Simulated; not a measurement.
# LaBi (model cell, started as CsCl type): a soft mode frozen in, part 2 of 3

Wanted: the energy along a soft mode of LaBi (model cell, started as CsCl type) and the structure at the end.

DFT PBEsol, scalar-relativistic, plane waves, PAW.

So far, highest frequency on the path or at a solved wavevector (cm⁻¹): step 2 (the dispersion) 118. Also lowest frequency on the path (cm⁻¹): step 2 -53.8.

The structure was built from a prototype and need not be the compound's stable phase.

### 4. The mode frozen in, largest atomic shift 0.22 Å

The atoms are moved along the unstable eigenvector, the largest shift by 0.22 Å, with the cell fixed.

File input.yaml:

```yaml
crystal:
  lattice:
    - [3.9810793579, 0.0, 0.0]
    - [0.0, 3.9810793579, 0.0]
    - [0.0, 0.0, 7.9621587158]
  atoms:
    - { symbol: La, position: [0.0201766218, 0.0514463385, 0.0] }
    - { symbol: La, position: [-0.0201766218, -0.0514463385, 0.5] }
    - { symbol: Bi, position: [0.5, 0.5, 0.25] }
    - { symbol: Bi, position: [0.5, 0.5, 0.75] }
kpoints:
  mp_grid: { grid: [10, 10, 6] }
hamiltonian:
  xc: pbesol
scf:
  occupations: { method: methfessel_paxton, width: 0.15 }
output:
  forces: true
  stress: true
  eigenvalues: true
```

The run is started by

```
$ dft run input.yaml --threads 4 --pin off --max-ram 7168MiB --backend cpu --events-out ev --progress --plain --runs-dir out
```

Numbers of over 12 decimals in the logs are rounded to 6 here.

The log of the run:

```text
[...]
Crystal: 4 atoms, lattice volume = 126.192 Å³
Basis set: ecut = 420 eV, 2475 PW (Γ), exchange–correlation on 54×54×108 points (8 copies of the dense FFT grid, shifted against one another)
Bands: 32, of which v1, the nominal top of the filled ones, is band 26 counted from 1 (25 counted from 0)
Symmetry: 4 space group operations
[...]
k-points: 208 of 600
[...]
k-point 0: bands = [... 22 lower, 11.5357, 11.5922, 11.6017, 11.6581, 12.5329, 12.5352, 12.9821, 13.6213, ... 2 higher]
  k-point 1: bands = [... 22 lower, 11.4618, 11.5589, 11.6280, 11.7649, 12.4517, 12.4997, 12.8888, 13.6610, ... 2 higher]
  k-point 2: bands = [... 22 lower, 11.4409, 11.5553, 11.7035, 12.0016, 12.2290, 12.6408, 12.7957, 13.6374, ... 2 higher]
  k-point 207: bands = [... 22 lower, 9.2424, 9.2424, 10.1862, 10.1862, 13.2709, 13.2709, 13.9108, 13.9108, ... 2 higher]
[key lines of the parts left out:]
SCF converged after 6 iterations
Free energy (F): -36810.018761 eV
Fermi energy:    12.218681 eV
P = ⅓ Tr σ = 0.4883 GPa (4.883 kbar)
```

Elapsed: 11 s, on 4 threads of Arm Neoverse V2, shared host; peak memory 0.86 GiB.

Numbers from this step:

| Property | Result |
| --- | --- |
| pressure | 0.4883 GPa |
| energy from the undistorted cell | -7.555 meV/atom |

The energy, extrapolated to zero smearing, is -7.55 meV/atom against the undistorted cell.

The run ends at a pressure of 0.49 GPa, with forces up to 0.013 eV/Å.

### 5. Energy along the mode, all amplitudes (two of the runs are shown above)

An imaginary frequency means negative curvature, so the energy should fall and then rise again as anharmonic terms take over.

This step gave:

```
depth at the lowest point sampled  : 7.555 meV/atom
largest atomic shift at that point : 0.22 Å
```

The energy from the parent by largest atomic shift:

```csv
largest atomic shift (Å),energy from the parent (meV/atom)
0.000,0
0.040,-0.662
0.080,-2.35
0.140,-5.28
0.220,-7.55
0.320,-3.48
0.450,22.2
```

Displacement at unit largest shift by atom:

```csv
atom,x (Å),y (Å),z (Å),size
La1,0.365,0.931,0.000,1.000
La2,-0.365,-0.931,0.000,1.000
Bi3,0.000,0.000,0.000,0.000
Bi4,0.000,0.000,0.000,0.000
```

The lowest of the steps tried is at 0.22 Å, 7.55 meV/atom below the parent; the bottom of the well need not coincide with a step.

### 6. Relaxation from the frozen mode

Starting from the lowest point found, all atoms and the cell are let go, so that strain and other modes of the same symmetry can join in.

Edit input.yaml of step 4 so:

```diff
@@ -20 +20,6 @@
   eigenvalues: true
+relax:
+  adjacent_minimum: "off"
+  f_tol: 0.002
+  max_steps: 120
+  cell: { stress_tol: 0.03 }
```

The log of the run:

```text
[...]
Crystal: 4 atoms, lattice volume = 126.192 Å³
Basis set: ecut = 420 eV, 2475 PW (Γ), exchange–correlation on 54×54×108 points (8 copies of the dense FFT grid, shifted against one another)
Bands: 32, of which v1, the nominal top of the filled ones, is band 26 counted from 1 (25 counted from 0)
Symmetry: 4 space group operations
[...]
k-points: 208 of 600
[...]
SCF iter   1: F=—  HF=-36810.037060 eV  |F-HF|=—  |Δ(HF+E_count)|=         —  Δρ=6.64e-3  dr2=9.16e-2  ethr=1.77e-3  ⟨swp⟩=5.7  Hψ=29392  notcnv=0
[...]
SCF iter   6: F=-36810.018761 eV  HF=-36810.018761 eV  |F-HF|=1.77e-8  |Δ(HF+E_count)|=   1.82e-8  S|Δr|=    0.00e0  Δρ=7.87e-6  dr2=6.77e-8  ethr=1.92e-10  ⟨swp⟩=13.5  Hψ=41666  notcnv=0
SCF 1 converged in 6 iterations: F = -36810.018761 eV  dr2 = 6.77e-8
[...]
relax step   1: F+E_penalty+E_count = -36810.01876114 eV  Δ(F+E_penalty+E_count) = +0.000e0 eV  max|allowed force component| = 1.189e-2 eV/Å  Δτ_max = 0.0000 Å  P = +0.488 GPa  Ω = 126.192 Å³  (6 SCF iters, dr2 threshold 1.00e-7 eV, accepted)
Crystal: 4 atoms, lattice volume = 127.825 Å³
Basis set: ecut = 420 eV, 2497 PW (Γ), exchange–correlation on 54×54×108 points (8 copies of the dense FFT grid, shifted against one another)
[...]
SCF iter   5: F=-36810.038284 eV  HF=-36810.038284 eV  |F-HF|=2.57e-8  |Δ(HF+E_count)|=   4.84e-7  S|Δr|=    0.00e0  Δρ=1.08e-5  dr2=1.69e-7  ethr=7.69e-10  ⟨swp⟩=10.9  Hψ=48410  notcnv=0
SCF 2 converged in 5 iterations: F = -36810.038284 eV  dr2 = 1.69e-7
[...]
relax step   2: F+E_penalty+E_count = -36810.03828357 eV  Δ(F+E_penalty+E_count) = -1.952e-2 eV  max|allowed force component| = 9.273e-2 eV/Å  Δτ_max = 0.0099 Å  P = -0.297 GPa  Ω = 127.825 Å³  energy of the carried Pulay correction = -1.477e-4 eV  (5 SCF iters, dr2 threshold 4.00e-7 eV, accepted)
Crystal: 4 atoms, lattice volume = 128.213 Å³
Basis set: ecut = 420 eV, 2511 PW (Γ), exchange–correlation on 54×54×108 points (8 copies of the dense FFT grid, shifted against one another)
[...]
SCF iter   6: F=-36810.140869 eV  HF=-36810.140869 eV  |F-HF|=5.50e-8  |Δ(HF+E_count)|=   3.34e-7  S|Δr|=    0.00e0  Δρ=1.22e-5  dr2=2.88e-7  ethr=7.69e-10  ⟨swp⟩=15.2  Hψ=54294  notcnv=0
SCF 3 converged in 6 iterations: F = -36810.140869 eV  dr2 = 2.88e-7
relax step   3: F+E_penalty+E_count = -36810.14086874 eV  Δ(F+E_penalty+E_count) = -1.026e-1 eV  max|allowed force component| = 8.722e-2 eV/Å  Δτ_max = 0.0873 Å  P = -0.801 GPa  Ω = 128.213 Å³  energy of the carried Pulay correction = -1.825e-4 eV  (6 SCF iters, dr2 threshold 4.00e-7 eV, accepted)
[... from here on, the SCF cycles and remarks between the steps are left out ...]
relax step   4: F+E_penalty+E_count = -36810.22776226 eV  Δ(F+E_penalty+E_count) = -8.689e-2 eV  max|allowed force component| = 1.109e-1 eV/Å  Δτ_max = 0.0675 Å  P = -0.220 GPa  Ω = 126.345 Å³  energy of the carried Pulay correction = -1.390e-5 eV  (6 SCF iters, dr2 threshold 4.00e-7 eV, accepted)
relax step   5: F+E_penalty+E_count = -36810.22351358 eV  Δ(F+E_penalty+E_count) = +4.249e-3 eV  max|allowed force component| = 1.734e-1 eV/Å  Δτ_max = 0.0544 Å  P = +1.390 GPa  Ω = 122.245 Å³  energy of the carried Pulay correction = +3.651e-4 eV  (7 SCF iters, dr2 threshold 4.00e-7 eV, rejected (line search))
relax step   6: F+E_penalty+E_count = -36810.25007776 eV  Δ(F+E_penalty+E_count) = -2.232e-2 eV  max|allowed force component| = 8.790e-2 eV/Å  Δτ_max = 0.0602 Å  P = +0.117 GPa  Ω = 124.870 Å³  energy of the carried Pulay correction = +1.211e-4 eV  (10 SCF iters, accepted)
relax step   7: F+E_penalty+E_count = -36810.26232567 eV  Δ(F+E_penalty+E_count) = -1.225e-2 eV  max|allowed force component| = 3.144e-2 eV/Å  Δτ_max = 0.1000 Å  P = +0.000 GPa  Ω = 124.310 Å³  energy of the carried Pulay correction = +1.727e-4 eV  (7 SCF iters, dr2 threshold 4.00e-7 eV, accepted)
relax step   8: F+E_penalty+E_count = -36810.26708837 eV  Δ(F+E_penalty+E_count) = -4.763e-3 eV  max|allowed force component| = 1.014e-2 eV/Å  Δτ_max = 0.0784 Å  P = -0.053 GPa  Ω = 123.932 Å³  energy of the carried Pulay correction = +2.077e-4 eV  (7 SCF iters, dr2 threshold 9.61e-8 eV, accepted)
relax step   9: F+E_penalty+E_count = -36810.26775357 eV  Δ(F+E_penalty+E_count) = -6.652e-4 eV  max|allowed force component| = 1.403e-2 eV/Å  Δτ_max = 0.0486 Å  P = +0.230 GPa  Ω = 123.169 Å³  energy of the carried Pulay correction = +2.786e-4 eV  (7 SCF iters, dr2 threshold 2.47e-8 eV, accepted)
relax step  10: F+E_penalty+E_count = -36810.26831574 eV  Δ(F+E_penalty+E_count) = -5.622e-4 eV  max|allowed force component| = 2.814e-3 eV/Å  Δτ_max = 0.0189 Å  P = +0.005 GPa  Ω = 123.602 Å³  energy of the carried Pulay correction = +2.383e-4 eV  (5 SCF iters, dr2 threshold 2.28e-7 eV, accepted)
relax step  11: F+E_penalty+E_count = -36810.26838510 eV  Δ(F+E_penalty+E_count) = -6.936e-5 eV  max|allowed force component| = 1.873e-3 eV/Å  Δτ_max = 0.0163 Å  P = -0.001 GPa  Ω = 123.591 Å³  energy of the carried Pulay correction = +2.393e-4 eV  (6 SCF iters, dr2 threshold 4.95e-10 eV, accepted)
relax step  12: F+E_penalty+E_count = -36810.26844759 eV  Δ(F+E_penalty+E_count) = -6.249e-5 eV  max|allowed force component| = 1.312e-3 eV/Å  Δτ_max = 0.0341 Å  P = +0.026 GPa  Ω = 123.507 Å³  energy of the carried Pulay correction = +2.471e-4 eV  (8 SCF iters, accepted)
relax step  13: F+E_penalty+E_count = -36810.26803340 eV  Δ(F+E_penalty+E_count) = +4.142e-4 eV  max|allowed force component| = 2.976e-2 eV/Å  Δτ_max = 0.0362 Å  P = -0.077 GPa  Ω = 123.739 Å³  energy of the carried Pulay correction = +2.256e-4 eV  (6 SCF iters, dr2 threshold 5.51e-9 eV, rejected (line search))
relax step  14: F+E_penalty+E_count = -36810.26845051 eV  Δ(F+E_penalty+E_count) = -2.918e-6 eV  max|allowed force component| = 1.120e-3 eV/Å  Δτ_max = 0.0118 Å  P = +0.001 GPa  Ω = 123.561 Å³  energy of the carried Pulay correction = +2.422e-4 eV  (8 SCF iters, accepted)
relax step  15: F+E_penalty+E_count = -36810.26845491 eV  Δ(F+E_penalty+E_count) = -4.401e-6 eV  max|allowed force component| = 6.193e-4 eV/Å  Δτ_max = 0.0031 Å  P = -0.002 GPa  Ω = 123.566 Å³  energy of the carried Pulay correction = +2.417e-4 eV  (7 SCF iters, accepted)
Basis set: ecut = 420 eV, 2405 PW (Γ), exchange–correlation on 60×48×120 points (8 copies of the dense FFT grid, shifted against one another)
[...]
SCF iter   6: F=-36810.268788 eV  HF=-36810.268788 eV  |F-HF|=7.28e-12  |Δ(HF+E_count)|=  7.28e-12  S|Δr|=    0.00e0  Δρ=3.48e-8  dr2=2.16e-12  ethr=1.00e-12  ⟨swp⟩=6.0  Hψ=30594  notcnv=0
SCF 16 converged in 6 iterations: F = -36810.268788 eV  dr2 = 2.16e-12
relax step  16: F+E_penalty+E_count = -36810.26878753 eV  Δ(F+E_penalty+E_count) = -3.326e-4 eV  max|allowed force component| = 6.192e-4 eV/Å  Δτ_max = 0.0000 Å  P = +0.009 GPa  Ω = 123.566 Å³  stress off target by 1.92e-2 GPa  SCF on the basis re-selected at this cell (its energy is not comparable with the rows above)  (6 SCF iters)
basis re-selected at this cell: Δ(F+E_penalty+E_count) = -3.326e-4 eV, ΔP = +0.011 GPa vs the last step (what re-selecting the basis moved, of the pressure what is left beyond the Pulay correction that the steps carried, after the strain that the cell walked since its last selection, with what the two solves' SCF thresholds leave and, on support functions, any second-order correction that the steps lacked; it is no measure of the basis error at this ecutwfc). The dense FFT grid was sized anew with the basis: this SCF ran on 30×24×60 points, the steps before it on 27×27×54, so part of this shift can come from that change (see relax.cell in the input reference). [rest of the remark cut]
SCF converged after 6 iterations
[...]
Free energy (F): -36810.268788 eV
[...]
Internal energy: -36810.267144 eV  (E = F + TS)
E sigma→0 (E₀):  -36810.268377 eV
Entropy (-TS):   -0.001644 eV (-0.411 meV/atom)
Fermi energy:    12.640178 eV
[...]
--- Forces (eV/Å), atoms counted from 1 ---
  atom   1  La     0.00061918    -0.00006194     0.00000000
  atom   2  La    -0.00061918     0.00006194     0.00000000
  atom   3  Bi     0.00000000    -0.00000000    -0.00000000
  atom   4  Bi     0.00000000    -0.00000000     0.00000000
  max |Σ_I F_I| component: 5.05e-29 eV/Å
--- Stress (GPa, compression-positive) ---
        0.015492       0.001401       0.000000
        0.001401      -0.007424       0.000000
        0.000000       0.000000       0.019235
  P = ⅓ Tr σ = 0.0091 GPa (0.091 kbar)
--- Band table (eV; the first three rows and the last of 208) ---
  k-point 0: bands = [... 22 lower, 11.6870, 11.8586, 12.1515, 12.1528, 12.1841, 13.9462, 14.0131, 14.1865, ... 2 higher]
  k-point 1: bands = [... 22 lower, 11.2378, 11.8396, 12.0136, 12.1586, 12.4146, 13.9742, 14.0193, 14.1423, ... 2 higher]
  k-point 2: bands = [... 22 lower, 10.9996, 11.6841, 11.9094, 12.0909, 12.8022, 13.7961, 14.0412, 14.0965, ... 2 higher]
  k-point 207: bands = [... 22 lower, 9.7575, 9.7575, 10.3775, 10.3775, 13.6873, 13.6873, 14.3019, 14.3019, ... 2 higher]
--- Relaxed structure (15 steps of the walk, 13 accepted, 1 SCFs on fresh bases) ---
  F+E_penalty+E_count = -36810.26878753 eV   max|allowed force component| = 6.192e-4 eV/Å   (the final SCF, on the basis selected at the relaxed cell)
  cell:  # Å, volume = 123.5657 Å³
    - [4.223167, -0.00114478, 0.0]
    - [-0.00114478, 3.463514, 0.0]
    - [0.0, 0.0, 8.447782]
  atoms:
    - { symbol: La, position: [-5.478173620843022e-5, 0.000438366, 0.0] }
    - { symbol: La, position: [5.4781736208431975e-5, -0.000438366, 0.5] }
    - { symbol: Bi, position: [0.5, 0.5, 0.25] }
    - { symbol: Bi, position: [0.5, 0.5, 0.75] }
```

It took 4 min on 4 threads; peak memory 0.94 GiB; 16 min of CPU time.

The steps of the relaxation:

```csv
step,energy less that of the first step (eV),largest force component (eV/Å),pressure (GPa),volume (Å³)
1,0.0000,0.0119,0.49,126.19
2,-0.0195,0.0927,-0.30,127.82
3,-0.1221,0.0872,-0.80,128.21
4,-0.2090,0.1109,-0.22,126.34
5,-0.2048,0.1734,1.39,122.25
6,-0.2313,0.0879,0.12,124.87
7,-0.2436,0.0314,0.00,124.31
8,-0.2483,0.0101,-0.05,123.93
9,-0.2490,0.0140,0.23,123.17
10,-0.2496,0.0028,0.00,123.60
11,-0.2496,0.0019,0.00,123.59
12,-0.2497,0.0013,0.03,123.51
13,-0.2493,0.0298,-0.08,123.74
14,-0.2497,0.0011,0.00,123.56
15,-0.2497,0.0006,0.00,123.57
16*,-0.2500,0.0006,0.01,123.57
```

Relaxation steps marked * repeat the geometry before them on a plane-wave basis chosen anew for their cell, so energy and pressure can jump there. Relaxation steps 5, 13 were tried and not accepted.

Forces are held to the 4 operations that the run works with; a distortion that breaks them can't arise in this run.

```csv
cell as run,before,after,change
a (Å),3.981,4.223,+6.1 %
b (Å),3.981,3.464,-13.0 %
c (Å),7.962,8.448,+6.1 %
γ (°),90.00,90.03,+0.0 %
volume (Å³/atom),31.55,30.89,-2.1 %
```

The atoms that moved most (Å, as changes of fractional coordinates times the final cell):

```csv
atom,dx,dy,dz,length
La1,-0.085,-0.177,0.000,0.196
La2,0.085,0.177,0.000,0.196
```

Final coordinates:

```cif
data_structure
_symmetry_space_group_name_H-M 'P 1'
_symmetry_Int_Tables_number 1
_cell_length_a 4.2232
_cell_length_b 3.4635
_cell_length_c 8.4478
_cell_angle_alpha 90.000
_cell_angle_beta 90.000
_cell_angle_gamma 90.034
_cell_volume 123.57
loop_
_atom_site_label
_atom_site_type_symbol
_atom_site_fract_x
_atom_site_fract_y
_atom_site_fract_z
_atom_site_occupancy
La1 La 0.99995 0.00044 0.00000 1
La2 La 0.00005 0.99956 0.50000 1
Bi3 Bi 0.50000 0.50000 0.25000 1
Bi4 Bi 0.50000 0.50000 0.75000 1
```

Numbers from this step:

```yaml
pressure: 0.009101 GPa
volume_per_atom: 30.89 Å³
```

The distorted start has space group P2_1/m; the relaxation ends in P4/mmm.

### 7. The new phase in its own primitive cell

The relaxed structure is symmetrised, reduced to its primitive cell and relaxed tightly, as its phonons need.

System of this step: LaBi (model cell, started as CsCl type). Symmetry: P4/mmm, No. 123, tetragonal system. The conventional cell has a = 4.224 Å, b = 4.224 Å, c = 3.464 Å, α = 90.00°, β = 90.00°, γ = 90.00°. La has 8 Bi at 3.45 Å and 2 La at 3.46 Å nearest. Bi has 8 La at 3.45 Å and 2 Bi at 3.46 Å nearest. Farther neighbours are not listed.

input.yaml, the sections that differ from step 6:

```yaml
crystal:
  lattice:
    - [4.2235290833, 0.0, 0.0]
    - [0.0, 4.2235290833, 0.0]
    - [0.0, 0.0, 3.4635140009]
  atoms:
    - { symbol: La, position: [0.0, 0.0, 0.0] }
    - { symbol: Bi, position: [0.5, 0.5, 0.5] }
kpoints:
  mp_grid: { grid: [10, 10, 10] }
relax:
  adjacent_minimum: "off"
  f_tol: 0.001
  max_steps: 60
  cell: { stress_tol: 0.01 }
# hamiltonian, scf, output: as in step 6
```

The log of the run:

```text
[...]
Crystal: 2 atoms, lattice volume = 61.783 Å³
Basis set: ecut = 420 eV, 1191 PW (Γ), exchange–correlation on 60×60×48 points (8 copies of the dense FFT grid, shifted against one another)
Bands: 17, of which v1, the nominal top of the filled ones, is band 13 counted from 1 (12 counted from 0)
Symmetry: 16 space group operations
[...]
k-points: 126 of 1000
[...]
k-point 125: bands = [... 9 lower, 3.1757, 8.4928, 9.0373, 9.0373, 14.3213, 14.3950, 14.3950, 14.5127]
--- Relaxed structure (2 steps of the walk, 2 accepted, 1 SCFs on fresh bases) ---
[...]
cell:  # Å, volume = 61.7928 Å³
    - [4.224447, 0.0, 0.0]
    - [0.0, 4.224447, 0.0]
    - [0.0, 0.0, 3.462565]
  atoms:
    - { symbol: La, position: [0.0, 0, 0.0] }
    - { symbol: Bi, position: [0.500000, 0.500000, 0.5] }
[key lines of the parts left out:]
SCF converged after 7 iterations
Free energy (F): -18405.135085 eV
Fermi energy:    12.631265 eV
P = ⅓ Tr σ = -0.0029 GPa (-0.029 kbar)
```

Run time: 6.1 s. Hardware: 4 threads; peak memory 0.46 GiB.

[end of part 2 of 3]

[Logs are printed without paths, hosts, clocks, repeated set-up lines and the standing remarks that a program may print on its own settings, such as how far it seeks lower states.]

[Hosts, paths, dates, database ids (printed as entryN), source tags and the programs' standing remarks are cut or masked in the printed files.]
